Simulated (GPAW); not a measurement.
## Geometry or basis: what sets the conductance of a Pt chain with CO on top of one atom

Aim: the conductance of a Pt chain with CO on top of one atom after relaxation, and whether geometry, basis or functional moves it most.

Main program and level: GPAW 26.7.0; GPAW LCAO, PAW setups; relaxation of the junction within the symmetry of its start, lead ends held, in the first sound run; inputs show where later runs differ.

## Step 1: The starting structure

The cell holds 19 atoms: 17 Pt, 1 C and 1 O. Cell: a = 9.000 Å, b = 9.000 Å, c = 40.800 Å, α = 90.0°, β = 90.0°, γ = 90.0°. Regions: left lead, 8 atoms (8 Pt); channel, 3 atoms (1 Pt, 1 C and 1 O); right lead, 8 atoms (8 Pt). Vacuum lies along a and b. The structure is stacked along c, and the current runs across the ab planes.

## Step 2: Relaxation

Transmission follows bond lengths closely, so the atoms between the held lead ends are relaxed first, within whatever symmetry the start has.

File run.py:

```python
import json
from ase import Atoms
from ase.constraints import FixAtoms
from ase.optimize import BFGS
from gpaw import GPAW, FermiDirac

device = Atoms(
    ['Pt', 'Pt', 'Pt', 'Pt', 'Pt', 'Pt', 'Pt', 'Pt', 'Pt', 'C', 'O', 'Pt', 'Pt', 'Pt', 'Pt', 'Pt', 'Pt', 'Pt', 'Pt'],
    positions=[
        [4.50000, 4.50000, 1.20000],
        [4.50000, 4.50000, 3.60000],
        [4.50000, 4.50000, 6.00000],
        [4.50000, 4.50000, 8.40000],
        [4.50000, 4.50000, 10.80000],
        [4.50000, 4.50000, 13.20000],
        [4.50000, 4.50000, 15.60000],
        [4.50000, 4.50000, 18.00000],
        [4.50000, 4.50000, 20.40000],
        [6.21570, 4.50000, 20.40000],
        [7.37570, 4.50000, 20.40000],
        [4.50000, 4.50000, 22.80000],
        [4.50000, 4.50000, 25.20000],
        [4.50000, 4.50000, 27.60000],
        [4.50000, 4.50000, 30.00000],
        [4.50000, 4.50000, 32.40000],
        [4.50000, 4.50000, 34.80000],
        [4.50000, 4.50000, 37.20000],
        [4.50000, 4.50000, 39.60000]],
    cell=[[9.0, 0.0, 0.0], [0.0, 9.0, 0.0], [0.0, 0.0, 40.8]],
    pbc=True)

device.set_constraint(FixAtoms([0, 1, 2, 3, 4, 5, 6, 12, 13, 14, 15, 16, 17, 18]))
device.calc = GPAW(mode='lcao', basis='dzp', xc='PBE', h=0.18,
                   kpts={'size': (1, 1, 2), 'gamma': True},
                   symmetry={'tolerance': 1e-3, 'extra_ids': [1, 1, 1, 1, 1, 1, 1, 0, 0, 0, 0, 0, 1, 1, 1, 1, 1, 1, 1]},
                   occupations=FermiDirac(0.1), maxiter=250,
                   mixer=dict(beta=0.1, nmaxold=8, weight=100.0),
                   convergence=dict(density=0.0001), txt='relax.txt')
path = []
opt = BFGS(device, maxstep=0.15)
opt.attach(lambda: path.append((device.get_potential_energy(), device.positions.tolist(), device.get_forces().tolist())))
relaxed = bool(opt.run(fmax=0.05, steps=50))
json.dump(dict(relaxed=relaxed, path=path, positions=device.positions.tolist(), moments=device.get_magnetic_moments().tolist(),
               forces=device.get_forces(apply_constraint=False).tolist()), open('result.json', 'w'))
```

Launch:

```sh
OMP_NUM_THREADS=1 OPENBLAS_NUM_THREADS=1 python run.py
```

The log of the run:

```text
Step          Energy          fmax
BFGS:    0      -65.677547        3.630123
BFGS:    1      -65.886086        2.935335
BFGS:    2      -65.850937        3.980712
BFGS:    3      -65.949426        0.522128
BFGS:    4      -65.952027        0.115111
BFGS:    5      -65.952386        0.168099
BFGS:    6      -65.952519        0.051793
BFGS:    7      -65.952544        0.036074
```

The job ended after 13 min (1 thread of Arm Neoverse V2, shared host; peak memory 2.1 GiB).

Relaxation path:

| step | energy less that of the first step (eV) | largest force (eV/Å) |
| --- | --- | --- |
| 1 | 0.0000 | 3.6301 |
| 2 | -0.2127 | 2.9353 |
| 3 | -0.1796 | 3.9807 |
| 4 | -0.2775 | 0.5221 |
| 5 | -0.2803 | 0.1151 |
| 6 | -0.2809 | 0.1681 |
| 7 | -0.2810 | 0.0518 |
| 8 | -0.2810 | 0.0361 |

The atoms that moved most (Å):

| atom | dx | dy | dz | length |
| --- | --- | --- | --- | --- |
| Pt9 | -0.066 | 0.000 | 0.000 | 0.066 |
| Pt12 | -0.001 | 0.000 | 0.056 | 0.056 |
| Pt8 | -0.001 | 0.000 | -0.056 | 0.056 |
| O11 | 0.042 | 0.000 | 0.000 | 0.042 |
| C10 | 0.031 | 0.000 | 0.000 | 0.031 |

The relaxation lowered the energy of the cell by 0.281 eV (energies extrapolated to zero smearing; the optimiser's log prints free energies). The largest force left on a free atom is 0.036 eV/Å.

## Step 3: Double-zeta polarised basis

The script solves lead and junction separately, takes H and S in the orbital basis, and joins semi-infinite leads through their self-energies; the dzp basis is the working standard.

This step: GPAW LCAO, PAW setups; Landauer transmission from Green's functions with principal layers (ASE), zero bias (GPAW 26.7.0).

File run.py:

```python
import json
import numpy as np
from ase import Atoms
from ase.transport.calculators import TransportCalculator
from gpaw import GPAW, FermiDirac
from gpaw.lcao.tools import get_lcao_hamiltonian
from scipy.linalg import eigh

# The junction with lead layers at both ends, along the third cell vector
device = Atoms(
    ['Pt', 'Pt', 'Pt', 'Pt', 'Pt', 'Pt', 'Pt', 'Pt', 'Pt', 'C', 'O', 'Pt', 'Pt', 'Pt', 'Pt', 'Pt', 'Pt', 'Pt', 'Pt'],
    positions=[
        [4.50000, 4.50000, 1.20000],
        [4.50000, 4.50000, 3.60000],
        [4.50000, 4.50000, 6.00000],
        [4.50000, 4.50000, 8.40000],
        [4.50000, 4.50000, 10.80000],
        [4.50000, 4.50000, 13.20000],
        [4.50000, 4.50000, 15.60000],
        [4.49936, 4.50000, 17.94396],
        [4.43414, 4.50000, 20.40000],
        [6.24715, 4.50000, 20.40000],
        [7.41758, 4.50000, 20.40000],
        [4.49936, 4.50000, 22.85604],
        [4.50000, 4.50000, 25.20000],
        [4.50000, 4.50000, 27.60000],
        [4.50000, 4.50000, 30.00000],
        [4.50000, 4.50000, 32.40000],
        [4.50000, 4.50000, 34.80000],
        [4.50000, 4.50000, 37.20000],
        [4.50000, 4.50000, 39.60000]],
    cell=[[9.0, 0.0, 0.0], [0.0, 9.0, 0.0], [0.0, 0.0, 40.8]],
    pbc=True)

# One principal layer of the lead: the first 5 atoms of the device
lead = Atoms(
    ['Pt', 'Pt', 'Pt', 'Pt', 'Pt'],
    positions=[
        [4.50000, 4.50000, 1.20000],
        [4.50000, 4.50000, 3.60000],
        [4.50000, 4.50000, 6.00000],
        [4.50000, 4.50000, 8.40000],
        [4.50000, 4.50000, 10.80000]],
    cell=[[9.0, 0.0, 0.0], [0.0, 9.0, 0.0], [0.0, 0.0, 12.0]],
    pbc=True)

settings = dict(mode='lcao', basis='dzp', xc='PBE', h=0.18,
                occupations=FermiDirac(0.1), maxiter=250,
                mixer=dict(beta=0.1, nmaxold=8, weight=100.0),
                convergence=dict(density=0.0001))
energies = np.arange(-2, 2 + 1e-9, 0.025)
eta = 0.0001
n1, n2 = 1, 1
# k and -k transmit alike, so half of the mesh across the current serves
mesh = [(i, j) for i in range(n1) for j in range(n2) if (i, j) <= (-i % n1, -j % n2)]
weights = np.array([1 if (i, j) == (-i % n1, -j % n2) else 2 for i, j in mesh]) / (n1 * n2)


def ground_state(atoms, size, txt):
    atoms.calc = GPAW(kpts={'size': size, 'gamma': True}, symmetry={'tolerance': 1e-3}, txt=txt, **settings)
    atoms.get_potential_energy()
    return atoms.calc.get_fermi_level()


def blocks(atoms, fermi, points, nz, cells):
    """H - E_F S and S between cell 0 and the cells above it, at each point across the current."""
    kz = np.arange(nz) / nz
    calc = atoms.calc.fixed_density(kpts=[(*k, z) for k in points for z in kz], symmetry='off', txt=None)
    H, S = get_lcao_hamiltonian(calc)
    H = (H - fermi * S).reshape(len(H), len(points), nz, *S.shape[1:])
    S = S.reshape(H.shape[1:])
    phases = [np.exp(-2j * np.pi * kz * R) / nz for R in cells]
    return [(np.einsum('skzij,z->ksij', H, p), np.einsum('kzij,z->kij', S, p)) for p in phases]


def pair(a, b):
    return np.block([[a, b], [b.T.conj(), a]])


def count_channels(h, s, cells, nk=240):
    """Half the number of times that the lead's bands cross each energy, unfolded to its shortest repeat."""
    b = len(h) // cells
    bands = []
    for k in (np.arange(nk + 1) + 0.5) / nk:
        hk, sk = h[:b, :b].copy(), s[:b, :b].copy()
        for R in range(1, cells):
            phase, block = np.exp(2j * np.pi * k * R), slice(R * b, (R + 1) * b)
            hk += h[:b, block] * phase + (h[:b, block] * phase).T.conj()
            sk += s[:b, block] * phase + (s[:b, block] * phase).T.conj()
        w, u = eigh(sk)
        x = u[:, w > 1e-5] / w[w > 1e-5]**0.5  # drop near-dependent combinations
        bands.append(np.r_[eigh(x.T.conj() @ hk @ x, eigvals_only=True), [1e9] * (w <= 1e-5).sum()])
    below = np.array(bands)[:, :, None] < energies
    return (below[1:] != below[:-1]).sum((0, 1)) / 2


fermi_lead = ground_state(lead, (1, 1, 10), 'lead.txt')
fermi_device = ground_state(device, (1, 1, 2), 'device.txt')
T, channels, eigen, tail, misfit, shifts = [], [], [], 0.0, 0.0, []
for first in range(0, len(mesh), 307):
    points = [(i / n1, j / n2) for i, j in mesh[first:first + 307]]
    (H0k, S0k), (H1k, S1k), (H2k, _) = blocks(lead, fermi_lead, points, 5, range(3))
    [(Hk, Sk)] = blocks(device, fermi_device, points, 2, [0])
    tail = max(tail, abs(H2k).max())
    for H0, S0, H1, S1, H, S in zip(H0k, S0k, H1k, S1k, Hk, Sk):
        n = len(S0)
        # Shift the lead onto the potential of the device's first layer
        shift = ((H[:, 0, 0] - H0[:, 0, 0]) / S0[0, 0]).real.mean()
        shifts.append(shift)
        misfit = max(misfit, abs(H[:, :n, :n] - H0 - shift * S0).max())
        Tk, Ck, Ek = [], [], []
        for s in range(len(H)):
            t = s % len(H0)  # a lead without moments serves both spins
            h1, s1 = pair(H0[t] + shift * S0, H1[t] + shift * S1), pair(S0, S1)
            leads = dict(h1=h1, s1=s1, energies=energies, eta=eta, eta1=eta, eta2=eta)
            calc = TransportCalculator(h=H[s], s=S, eigenchannels=3, **leads)
            Tk.append(calc.get_transmission())
            Ek.append(np.sort(calc.eigenchannels_ne, axis=0)[::-1])
            Ck.append(count_channels(h1, s1, 10))
        T.append(Tk)
        channels.append(Ck)
        eigen.append(Ek)
T, channels = np.array(T), np.array(channels)
mean, open_channels = np.einsum('kse,k->se', T, weights), np.einsum('kse,k->se', channels, weights)

print(f'basis functions: device {len(S)}, principal layer {n}')
print(f'Fermi level: lead {fermi_lead:.4f} eV, device {fermi_device:.4f} eV; lead shifted by {np.mean(shifts):.4f} eV')
print(f'largest coupling past the next layer {tail:.2e} eV, largest misfit of the first layer {misfit:.3f} eV')
print('  E-E_F (eV)   ' + 'T (one spin)  channels')
for e, t, c in zip(energies, mean.T, open_channels.T):
    print(f'{e:10.3f}  ', *[f'{x:11.4e}' for x in t], *[f'{x:9.4f}' for x in c])

kT = 8.617333e-5 * 300
fine = np.linspace(energies[0], energies[-1], 4001)
both = np.exp(np.interp(fine, energies, np.log(np.maximum(mean.sum(0) * 2 / len(mean), 1e-30))))
fermi = lambda mu: 1 / (1 + np.exp(np.clip((fine - mu) / kT, -200, 200)))
slope = fermi(0) * (1 - fermi(0)) / kT
G = np.trapezoid(both * slope, fine) / 2
seebeck = -np.trapezoid(both * slope * fine, fine) / (2 * G * 300) * 1e6
print(f'conductance at 300 K: {G:.5g} G0 a cell; thermopower {seebeck:.4g} uV/K')
bias = [0.1, 0.2, 0.5, 1.0, 1.5, 2.0]
current = [38.74 * np.trapezoid(both * (fermi(V / 2) - fermi(-V / 2)), fine) for V in bias]
for V, I in zip(bias, current):
    print(f'current from the zero-bias T(E) at {V} V: {I:.5g} uA')
zero = abs(energies).argmin()
json.dump(dict(energies=energies.tolist(), T=mean.tolist(), channels=open_channels.tolist(), G=G, seebeck=seebeck,
               bias=bias, current=current, tail=tail, misfit=misfit, shift=np.mean(shifts), n_device=len(S), n_lead=n,
               fermi=[fermi_lead, fermi_device], energy=device.get_potential_energy(),
               moments=device.get_magnetic_moments().tolist(), mesh=mesh, weights=weights.tolist(),
               T_k=T[:, :, zero].tolist(), eigen=np.array(eigen[0]).tolist()), open('result.json', 'w'))
```

The log of the run:

```text
basis functions: device 485, principal layer 135
Fermi level: lead -4.5365 eV, device -4.3849 eV; lead shifted by -0.0025 eV
largest coupling past the next layer 8.09e-06 eV, largest misfit of the first layer 0.043 eV
  E-E_F (eV)   T (one spin)  [channel counts left out]
    -2.000    1.9166e+00
    -1.975    1.9229e+00
    -1.950    1.9284e+00
    -1.925    1.9332e+00
    -1.900    1.9377e+00
    -1.875    1.9420e+00
    -1.850    1.9460e+00
    -1.825    1.9499e+00
    -1.800    1.9537e+00
    -1.775    1.9574e+00
    -1.750    1.9611e+00
    -1.725    1.9647e+00
    -1.700    1.9684e+00
    -1.675    1.9723e+00
    -1.650    1.9764e+00
    -1.625    1.9811e+00
[...]
1.825    6.0651e-01
     1.850    6.0297e-01
     1.875    5.9844e-01
     1.900    5.9296e-01
     1.925    5.8658e-01
     1.950    5.7933e-01
     1.975    5.7124e-01
     2.000    5.6233e-01
conductance at 300 K: 2.8325 G0 a cell; thermopower 0.5447 uV/K
current from the zero-bias T(E) at 0.1 V: 21.928 uA
current from the zero-bias T(E) at 0.2 V: 43.748 uA
current from the zero-bias T(E) at 0.5 V: 107.85 uA
current from the zero-bias T(E) at 1.0 V: 210.35 uA
current from the zero-bias T(E) at 1.5 V: 295.83 uA
current from the zero-bias T(E) at 2.0 V: 360.8 uA
```

The job ended after 4.3 min (1 thread; peak memory 2.3 GiB).

Numbers from this step:

```yaml
conductance: 2.832 G₀
largest_coupling_past_the_next_principal_layer: 8.09e-6 eV
largest_misfit_of_the_first_principal_layer: 0.04346 eV
shift_that_aligns_the_lead: -0.002493 eV
basis_functions_of_the_junction: 485
basis_functions_of_a_principal_layer: 135
transmission_at_the_fermi_level_one_spin: 2.839
```

One spin. Transmission, zone mean against energy, zero at the Fermi level:

| energy (eV) | transmission, zone mean |
| --- | --- |
| -2.000 | 1.92 |
| -1.800 | 1.95 |
| -1.600 | 1.99 |
| -1.575 | 2.75 |
| -1.400 | 2.16 |
| -1.200 | 2.27 |
| -1.000 | 2.35 |
| -0.800 | 2.46 |
| -0.600 | 2.58 |
| -0.400 | 2.95 |
| -0.375 | 3.00 |
| -0.200 | 2.79 |
| 0.000 | 2.84 |
| 0.200 | 2.69 |
| 0.400 | 2.44 |
| 0.600 | 2.09 |
| 0.800 | 0.960 |
| 1.000 | 0.835 |
| 1.200 | 0.116 |
| 1.400 | 0.338 |
| 1.600 | 0.577 |
| 1.800 | 0.609 |
| 2.000 | 0.562 |

Not self-consistent under bias; the bias window is split evenly. Current through one cell, from the zero-bias transmission against bias:

| bias (V) | current through one cell, from the zero-bias transmission (μA) |
| --- | --- |
| 0.100 | 21.9 |
| 0.200 | 43.7 |
| 0.500 | 108 |
| 1.000 | 210 |
| 1.500 | 296 |
| 2.000 | 361 |

Table of transmission of the three most open eigenchannels by energy, zero at the Fermi level:

| energy (eV) | channel 1 | channel 2 | channel 3 |
| --- | --- | --- | --- |
| -2.000 | 0.898 | 0.655 | 0.364 |
| -1.900 | 0.893 | 0.652 | 0.393 |
| -1.800 | 0.886 | 0.651 | 0.416 |
| -1.700 | 0.878 | 0.651 | 0.439 |
| -1.600 | 0.868 | 0.652 | 0.467 |
| -1.500 | 0.936 | 0.655 | 0.467 |
| -1.400 | 0.930 | 0.651 | 0.478 |
| -1.300 | 0.934 | 0.662 | 0.503 |
| -1.200 | 0.938 | 0.675 | 0.527 |
| -1.100 | 0.942 | 0.689 | 0.555 |
| -1.000 | 0.946 | 0.706 | 0.582 |
| -0.900 | 0.950 | 0.724 | 0.609 |
| -0.800 | 0.950 | 0.742 | 0.635 |
| -0.700 | 0.952 | 0.760 | 0.662 |
| -0.600 | 0.954 | 0.779 | 0.689 |
| -0.500 | 0.962 | 0.802 | 0.714 |
| -0.400 | 0.960 | 0.831 | 0.740 |
| -0.300 | 0.958 | 0.852 | 0.768 |
| -0.200 | 0.965 | 0.874 | 0.786 |
| -0.100 | 0.971 | 0.894 | 0.797 |
| 0.000 | 0.977 | 0.907 | 0.796 |
| 0.100 | 0.974 | 0.912 | 0.784 |
| 0.200 | 0.972 | 0.905 | 0.751 |
| 0.300 | 0.980 | 0.887 | 0.703 |
| 0.400 | 0.936 | 0.856 | 0.643 |
| 0.500 | 0.931 | 0.808 | 0.562 |
| 0.600 | 0.938 | 0.719 | 0.437 |
| 0.700 | 0.961 | 0.372 | 0.154 |
| 0.800 | 0.960 | 9.7e-7 | 4.6e-10 |
| 0.900 | 0.924 | 9.8e-7 | 1.1e-11 |
| 1.000 | 0.835 | 9.9e-7 | 1.4e-12 |
| 1.100 | 0.591 | 1.0e-6 | 0 |
| 1.200 | 0.116 | 1.0e-6 | 0 |
| 1.300 | 0.0680 | 1.0e-6 | 0 |
| 1.400 | 0.338 | 1.0e-6 | 0 |
| 1.500 | 0.501 | 1.0e-6 | 0 |
| 1.600 | 0.577 | 1.0e-6 | 0 |
| 1.700 | 0.607 | 1.1e-6 | 0 |
| 1.800 | 0.609 | 1.1e-6 | 0 |
| 1.900 | 0.593 | 1.1e-6 | 0 |
| 2.000 | 0.562 | 1.1e-6 | 0 |

Couplings past the next layer reach 8.1e-6 eV, small enough to drop; the matrix elements of the cell's first layer differ from the bulk lead's by up to 0.043 eV. That layer keeps its own values in the calculation, and only beyond it is the lead taken as perfect. The Fermi levels of lead and junction count from different zeros of potential, one for each periodic cell; with both set to zero, the small remaining shift is what aligns them. Without spin-orbit coupling, which is large for these atoms, channel counts and T are those of the scalar-relativistic bands. By hand: G = 2.832 × 77.48 μS = 219 μS, a resistance of 4.56 kΩ; at 0.1 V a linear junction would pass 21.9 μA, and the integral over the bias window gives 21.9 μA.

[end of part 1 of 3]

[Logs are printed without paths, hosts, clocks, repeated set-up lines and the standing remarks that a program may print on its own settings, such as how far it seeks lower states.]

[Hosts, paths, dates, database ids (printed as entryN), source tags and the programs' standing remarks are cut or masked in the printed files.]
